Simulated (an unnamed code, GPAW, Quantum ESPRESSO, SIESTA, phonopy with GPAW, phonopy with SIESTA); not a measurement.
# SnSe2 (P-3m1): modes at Γ in several programs

Is this structure of SnSe2 (P-3m1) stable at the zone centre, and do the programs agree?

Method: DFT LDA, scalar-relativistic, plane waves, PAW (first level), in the unnamed code.

## (1) Starting point

The cell holds 3 atoms: 1 Sn and 2 Se. Cell: a = 3.800 Å, b = 3.800 Å, c = 20.000 Å, α = 90.0°, β = 90.0°, γ = 120.0°. Vacuum lies along c.

## (2) A probe with smearing

A cheap run with smearing and empty bands tells whether the crystal has a gap, which sets the smearing width and the k meshes later on.

Input file input.yaml:

```yaml
crystal:
  lattice:
    - [3.8, 0.0, 0.0]
    - [-1.9, 3.2909, 0.0]
    - [0.0, 0.0, 20.0]
  atoms:
    - { symbol: Sn, position: [0.0, 0.0, 0.5] }
    - { symbol: Se, position: [0.333333, 0.666667, 0.57659] }
    - { symbol: Se, position: [0.666667, 0.333333, 0.42341] }
  periodic: [true, true, false]
kpoints:
  mp_grid: { grid: [6, 6, 1] }
hamiltonian:
  xc: lda
scf:
  occupations: { method: gaussian, width: 0.1 }
output:
  forces: true
  stress: true
  eigenvalues: true
```

Run with:

```
> dft run input.yaml --threads 2 --pin off --max-ram 5120MiB --backend cpu --events-out ev --progress --plain --runs-dir out
```

Numbers of over 12 decimals in the logs are rounded to 6 here.

Output:

```text
Warning: crystal.periodic: the lattice vector that does not repeat stood 0.000° off the slab's normal, 20.000 Å along it as the deck builds it. The run solves the slab on a vector along the normal, 29.927 Å long, with every atom where it was (on the deck's vector they left 16.94 Å outside them, and the widest stretch free of ions among them is 1.53 Å). A fractional position that the run reports is one of the run's ce [...]
Warning: the atoms were moved onto the symmetric positions of the space group found under crystal.symmetry.tolerance 1.0e-5 (fractional; no operation is sought that the atoms, as they stand in a round, miss by more than twice it, and no atom is moved by as much as it), and the run uses the moved positions. Before a round's move an operation carried an atom to 3.80e-6 Å from where it should land, the largest such dist [...]
[...]
--- Forces (eV/Å), atoms counted from 1 ---
  atom   1  Sn    -0.00000000     0.00000000     0.00000000
  atom   2  Se     0.00000000     0.00000000     0.35920173
  atom   3  Se    -0.00000000    -0.00000000    -0.35920173
  max |Σ_I F_I| component: 2.62e-25 eV/Å
--- 2D stress c σ (N/m, compression-positive) ---
        0.057337      -0.000000       0.000000
        0.000000       0.057337       0.000000
        0.000000       0.000000       0.000000
  P = ½ c Tr σ = 0.0573 N/m
--- Band table (eV; the first three rows and the last of 7) ---
  k-point 0: bands = [... 19 lower, -6.8378, -6.8378, -6.3823, -6.3823, -4.6641, -3.3372, -1.6816, -1.6816, ... 1 higher]
  k-point 1: bands = [... 19 lower, -7.5605, -7.5542, -7.1497, -6.2767, -3.9242, -2.4732, -1.2931 (-1.2931°), -1.0567, ... 1 higher]
  k-point 2: bands = [... 19 lower, -8.5582, -8.3922, -6.9180, -6.4678, -4.9259, -2.0790, -0.7791, -0.3572, ... 1 higher]
  k-point 6: bands = [... 19 lower, -10.0996, -9.6885, -7.0532, -7.0532, -4.2264, -0.7500, -0.7500, 0.5764, ... 1 higher]
  ° read free of the cell's end (the report's vacuum.weakly_bound_levels)
[key lines of the parts left out:]
SCF converged after 7 iterations
Free energy (F): -16646.833791 eV
Fermi energy:    -5.864856 eV
```

It took 2.9 s on 2 threads of Arm Neoverse V1, shared host; peak memory 0.54 GiB; 5.5 s of CPU time.

Worked out from the results:

```yaml
gap_on_the_k_mesh: 0.8155 eV
area_per_atom: 4.168 Å²
```

A gap of 0.82 eV opens on this mesh, so the crystal is taken as an insulator.

## (3) Relaxation

Harmonic phonons need atoms free of forces, and the cell at zero pressure is wanted, so the reference level first brings cell and atoms to rest.

input.yaml, the sections that differ from step 2:

```yaml
kpoints:
  mp_grid: { grid: [9, 9, 1] }
scf:
  occupations: { method: gaussian, width: 0.02 }
relax:
  adjacent_minimum: "off"
  f_tol: 0.005
  max_steps: 80
  cell: { stress_2d_tol: 0.02 }
# crystal, hamiltonian, output: as in step 2
```

Output:

```text
[...]
Crystal: 3 atoms, lattice volume = 374.252 Å³
Basis set: ecut = 420 eV, 7301 PW (Γ)
Bands: 28, of which v1, the nominal top of the filled ones, is band 23 counted from 1 (22 counted from 0)
Symmetry: 12 space group operations
[...]
k-points: 12 of 81
[...]
SCF iter   1: F=—  HF=-16646.851746 eV  |F-HF|=—  |Δ(HF+E_count)|=         —  Δρ=2.65e-3  dr2=1.37e-2  ethr=1.77e-3  ⟨swp⟩=16.6  Hψ=2449  notcnv=0
[...]
SCF iter   9: F=-16646.846532 eV  HF=-16646.846532 eV  |F-HF|=4.37e-11  |Δ(HF+E_count)|=  4.33e-10  Δρ=6.55e-8  dr2=1.53e-11  ethr=1.18e-12  ⟨swp⟩=2.9  Hψ=1181  notcnv=0
SCF 1 converged in 9 iterations: F = -16646.846532 eV  dr2 = 1.53e-11
[...]
relax step   1: F+E_penalty+E_count = -16646.84653170 eV  Δ(F+E_penalty+E_count) = +0.000e0 eV  max|allowed force component| = 3.690e-1 eV/Å  Δτ_max = 0.0000 Å  P = -0.012 N/m  Ω = 374.252 Å³  fix = [c, alpha, beta]  reactions: c -0.000 N/m  (9 SCF iters, dr2 threshold 1.00e-7 eV, accepted)
[...]
relax step   2: F+E_penalty+E_count = -16646.76487127 eV  Δ(F+E_penalty+E_count) = +8.166e-2 eV  max|allowed force component| = 9.550e-1 eV/Å  Δτ_max = 0.1531 Å  P = -0.859 N/m  Ω = 363.950 Å³  energy of the carried Pulay correction = +6.568e-4 eV  fix = [c, alpha, beta]  (7 SCF iters, dr2 threshold 3.00e-7 eV, rejected (line search))
[...]
relax step   4: F+E_penalty+E_count = -16646.86424235 eV  Δ(F+E_penalty+E_count) = -4.563e-4 eV  max|allowed force component| = 1.122e-2 eV/Å  Δτ_max = 0.0009 Å  P = -0.105 N/m  Ω = 369.036 Å³  energy of the carried Pulay correction = +3.303e-4 eV  fix = [c, alpha, beta]  reactions: c -0.000 N/m  (4 SCF iters, dr2 threshold 9.02e-8 eV, accepted)
[...]
relax step   6: F+E_penalty+E_count = -16646.86402211 eV  Δ(F+E_penalty+E_count) = +3.492e-4 eV  max|allowed force component| = 3.598e-4 eV/Å  Δτ_max = 0.0000 Å  P = -0.001 N/m  Ω = 368.274 Å³  fix = [c, alpha, beta]  reactions: c -0.000 N/m  stress off target by 5.15e-4 N/m on what of the cell is left free  SCF on the basis re-selected at this cell (its energy is not comparable with the rows above)  (6 SCF iters)
basis re-selected at this cell: Δ(F+E_penalty+E_count) = +3.492e-4 eV, ΔP = -0.002 N/m vs the last step (what re-selecting the basis moved, of the pressure what is left beyond the Pulay correction that the steps carried, after the strain that the cell walked since its last selection, with what the two solves' SCF thresholds leave and, on support functions, any second-order correction that the steps lacked; it is no m [...]
SCF converged after 6 iterations
Free energy (F): -16646.864022 eV
[...]
Internal energy: -16646.864022 eV  (E = F + TS)
E sigma→0 (E₀):  -16646.864022 eV
Fermi energy:    -5.747120 eV
[...]
--- Forces (eV/Å), atoms counted from 1 ---
  atom   1  Sn    -0.00000000     0.00000000     0.00000000
  atom   2  Se     0.00000000     0.00000000     0.00035976
  atom   3  Se     0.00000000    -0.00000000    -0.00035976
  max |Σ_I F_I| component: 9.25e-18 eV/Å
--- 2D stress c σ (N/m, compression-positive) ---
       -0.000515      -0.000000      -0.000000
       -0.000000      -0.000515      -0.000000
       -0.000000      -0.000000      -0.000000
  P = ½ c Tr σ = -0.0005 N/m
--- Band table (eV; the first three rows and the last of 12) ---
  k-point 0: bands = [... 19 lower, -6.6264, -6.6264, -6.1919, -6.1919, -4.5211, -3.1052, -1.5171, -1.5171, ... 1 higher]
  k-point 1: bands = [... 19 lower, -7.3538, -7.0165, -6.8646, -6.1171, -3.9182, -2.4556, -1.6573 (-1.6573°), -1.2192, ... 1 higher]
  k-point 2: bands = [... 19 lower, -7.9709, -7.6398, -7.1391, -6.1985, -4.0956, -2.1567, -0.7324 (-0.7324°), -0.6618, ... 1 higher]
  k-point 11: bands = [... 19 lower, -10.0066, -9.6378, -7.0916, -7.0916, -4.3397, -0.9340, -0.9340, 0.5267, ... 1 higher]
  ° read free of the cell's end (the report's vacuum.weakly_bound_levels)
--- Relaxed structure (5 steps of the walk, 4 accepted, 1 SCFs on fresh bases) ---
  F+E_penalty+E_count = -16646.86402211 eV   max|allowed force component| = 3.598e-4 eV/Å   (the final SCF, on the basis selected at the relaxed cell)
  cell:  # Å, volume = 368.2741 Å³
    - [3.769530, 0.0, 0]
    - [-1.884765, 3.264509, 0]
    - [0, 0, 29.927200]
  atoms:
    - { symbol: Sn, position: [0, 0, 0.334144] }
    - { symbol: Se, position: [0.333333, 0.666667, 0.386885] }
    - { symbol: Se, position: [0.666667, 0.333333, 0.281403] }
```

The job ended after 27 s (2 threads; peak memory 0.58 GiB).

Relaxation path:

```
step  energy less that of the first step (eV)  largest force component (eV/Å)  volume (Å³)
   1                                   0.0000                          0.3690       374.25
   2                                   0.0817                          0.9550       363.95
   3                                  -0.0173                          0.0214       370.16
   4                                  -0.0177                          0.0112       369.04
   5                                  -0.0178                          0.0001       368.27
  6*                                  -0.0175                          0.0004       368.27
```

Relaxation steps marked * repeat the geometry before them on a plane-wave basis chosen anew for their cell, so energy and pressure can jump there. Relaxation step 2 was tried and not accepted.

Forces are held to the 12 operations that the run works with; a distortion that breaks them can't arise in this run.

```
cell as run  before  after  change
      a (Å)   3.800  3.770  -0.8 %
      b (Å)   3.800  3.770  -0.8 %
```

The atoms that moved most (Å, along periodic axes as changes of fractional coordinates times the final cell, across vacuum about the mean position):

```
atom     dx     dy      dz  length
 Se3  0.000  0.000  -0.047   0.047
 Se2  0.000  0.000   0.047   0.047
```

Final coordinates:

```
Sn Se
1.0
     3.76953    0.00000    0.00000
    -1.88477    3.26451    0.00000
     0.00000    0.00000   29.92720
Sn Se
1 2
Direct
  0.00000 0.00000 0.33414
  0.33333 0.66667 0.38689
  0.66667 0.33333 0.28140
```

Numbers from this step:

| Quantity | Value |
| --- | --- |
| gap on the k-mesh | 0.7400 eV |
| area per atom | 4.102 Å² |

## (4) Tight relaxation

Linear response wants forces and stress near zero, so the relaxation is tightened. Mesh or smearing change with it, which can move the cell a little.

Input file input.yaml:

```yaml
crystal:
  lattice:
    - [3.7695304131, 0.0, 0.0]
    - [-1.8847652065, 3.2645090981, 0.0]
    - [0.0, 0.0, 29.9272]
  atoms:
    - { symbol: Sn, position: [0.0, 0.0, 0.3341441899] }
    - { symbol: Se, position: [0.3333333333, 0.6666666667, 0.386885304] }
    - { symbol: Se, position: [0.6666666667, 0.3333333333, 0.2814030758] }
  periodic: [true, true, false]
kpoints:
  mp_grid: { grid: [9, 9, 1] }
hamiltonian:
  xc: lda
scf:
  occupations: { method: fixed }
output:
  forces: true
  stress: true
  eigenvalues: true
  write_density: true
  write_potential: true
  elf: true
  volumetric_format: npy
relax:
  adjacent_minimum: "off"
  f_tol: 0.001
  max_steps: 60
  cell: { stress_2d_tol: 0.002 }
```

Output:

```text
[...]
Crystal: 3 atoms, lattice volume = 368.274 Å³
Basis set: ecut = 420 eV, 7253 PW (Γ)
Bands: 28, of which v1, the nominal top of the filled ones, is band 23 counted from 1 (22 counted from 0)
Symmetry: 12 space group operations
[...]
k-points: 12 of 81
[...]
SCF iter   1: F=—  HF=-16646.870345 eV  |F-HF|=—  |Δ(HF+E_count)|=         —  Δρ=2.66e-3  dr2=1.35e-2  ethr=1.77e-3  ⟨swp⟩=7.3  Hψ=1519  notcnv=0  defer=31
[...]
SCF iter   9: F=-16646.864022 eV  HF=-16646.864022 eV  |F-HF|=2.55e-11  |Δ(HF+E_count)|=  3.93e-10  Δρ=8.68e-8  dr2=3.72e-11  ethr=1.43e-12  ⟨swp⟩=7.7  Hψ=2060  notcnv=0
SCF 1 converged in 9 iterations: F = -16646.864022 eV  dr2 = 3.72e-11
[...]
relax step   1: F+E_penalty+E_count = -16646.86402211 eV  Δ(F+E_penalty+E_count) = +0.000e0 eV  max|allowed force component| = 3.588e-4 eV/Å  Δτ_max = 0.0000 Å  P = -0.001 N/m  Ω = 368.274 Å³  fix = [c, alpha, beta]  reactions: c -0.000 N/m  (9 SCF iters, dr2 threshold 1.00e-7 eV, accepted)
[...]
SCF 2 converged in 10 iterations: F = -16646.864022 eV  dr2 = 2.14e-16
relax step   2: F+E_penalty+E_count = -16646.86402211 eV  Δ(F+E_penalty+E_count) = -7.640e-11 eV  max|allowed force component| = 3.597e-4 eV/Å  Δτ_max = 0.0000 Å  P = -0.001 N/m  Ω = 368.274 Å³  fix = [c, alpha, beta]  reactions: c -0.000 N/m  stress off target by 5.14e-4 N/m on what of the cell is left free  SCF on the basis re-selected at this cell (its energy is not comparable with the rows above)  (10 SCF iters)
basis re-selected at this cell: Δ(F+E_penalty+E_count) = -7.640e-11 eV, ΔP = +0.000 N/m vs the last step (what re-selecting the basis moved, of the pressure what is left beyond the Pulay correction that the steps carried, after the strain that the cell walked since its last selection, with what the two solves' SCF thresholds leave and, on support functions, any second-order correction that the steps lacked; it is no  [...]
WARN: The output density's exchange-correlation potential varies sharply where the density is thin. Do not read a vacuum level from v_tot or v_xc, or from such a field of the output density. On a cell that repeats whose density bears no net charge and no dipole along the vacuum's axis use v_es (v_loc + v_h of the components); under efield.dipole_correction with no amplitude use v_es + v_field, which holds any externa [...]
SCF converged after 10 iterations
Free energy (F): -16646.864022 eV
[...]
Internal energy: -16646.864022 eV  (E = F + TS)
E sigma→0 (E₀):  -16646.864022 eV
Fermi energy:    -6.117103 eV
[...]
--- Forces (eV/Å), atoms counted from 1 ---
  atom   1  Sn     0.00000000     0.00000000     0.00000000
  atom   2  Se    -0.00000000    -0.00000000     0.00035971
  atom   3  Se     0.00000000     0.00000000    -0.00035971
  max |Σ_I F_I| component: 9.25e-18 eV/Å
--- 2D stress c σ (N/m, compression-positive) ---
       -0.000514       0.000000       0.000000
       -0.000000      -0.000514      -0.000000
        0.000000       0.000000       0.000000
  P = ½ c Tr σ = -0.0005 N/m
--- Band table (eV; the first three rows and the last of 12) ---
  k-point 0: bands = [... 19 lower, -6.6264, -6.6264, -6.1919, -6.1919, -4.5211, -3.1052, -1.5171, -1.5171, ... 1 higher]
  k-point 1: bands = [... 19 lower, -7.3538, -7.0165, -6.8646, -6.1171, -3.9182, -2.4556, -1.6573 (-1.6573°), -1.2192, ... 1 higher]
  k-point 2: bands = [... 19 lower, -7.9709, -7.6398, -7.1391, -6.1985, -4.0956, -2.1567, -0.7324 (-0.7324°), -0.6618, ... 1 higher]
  k-point 11: bands = [... 19 lower, -10.0066, -9.6378, -7.0916, -7.0916, -4.3397, -0.9340, -0.9340, 0.5267, ... 1 higher]
  ° read free of the cell's end (the report's vacuum.weakly_bound_levels)
--- Relaxed structure (1 steps of the walk, 1 accepted, 1 SCFs on fresh bases) ---
[...]
cell:  # Å, volume = 368.2741 Å³
    - [3.769530, -2.886755467178559e-11, 0.0]
    - [-1.884765, 3.264509, 0.0]
    - [0.0, 0.0, 29.9272]
  atoms:
    - { symbol: Sn, position: [0.0, 0.0, 0.334144] }
    - { symbol: Se, position: [0.333333, 0.666667, 0.386885] }
    - { symbol: Se, position: [0.666667, 0.333333, 0.2814030758] }
```

The job ended after 13 s (2 threads; peak memory 0.58 GiB; 24 s of CPU time).

Little changed from the start: no atom moved by 0.005 Å and no cell edge by 0.1 %.

[end of part 1 of 3]

[Host names and launcher messages were left out of these logs when they were recorded.]

[Logs are printed without paths, hosts, clocks, repeated set-up lines and the standing remarks that a program may print on its own settings, such as how far it seeks lower states.]

[Hosts, paths, dates, database ids (printed as entryN), source tags and the programs' standing remarks are cut or masked in the printed files.]

[This study's Quantum ESPRESSO runs used version 7.5.]
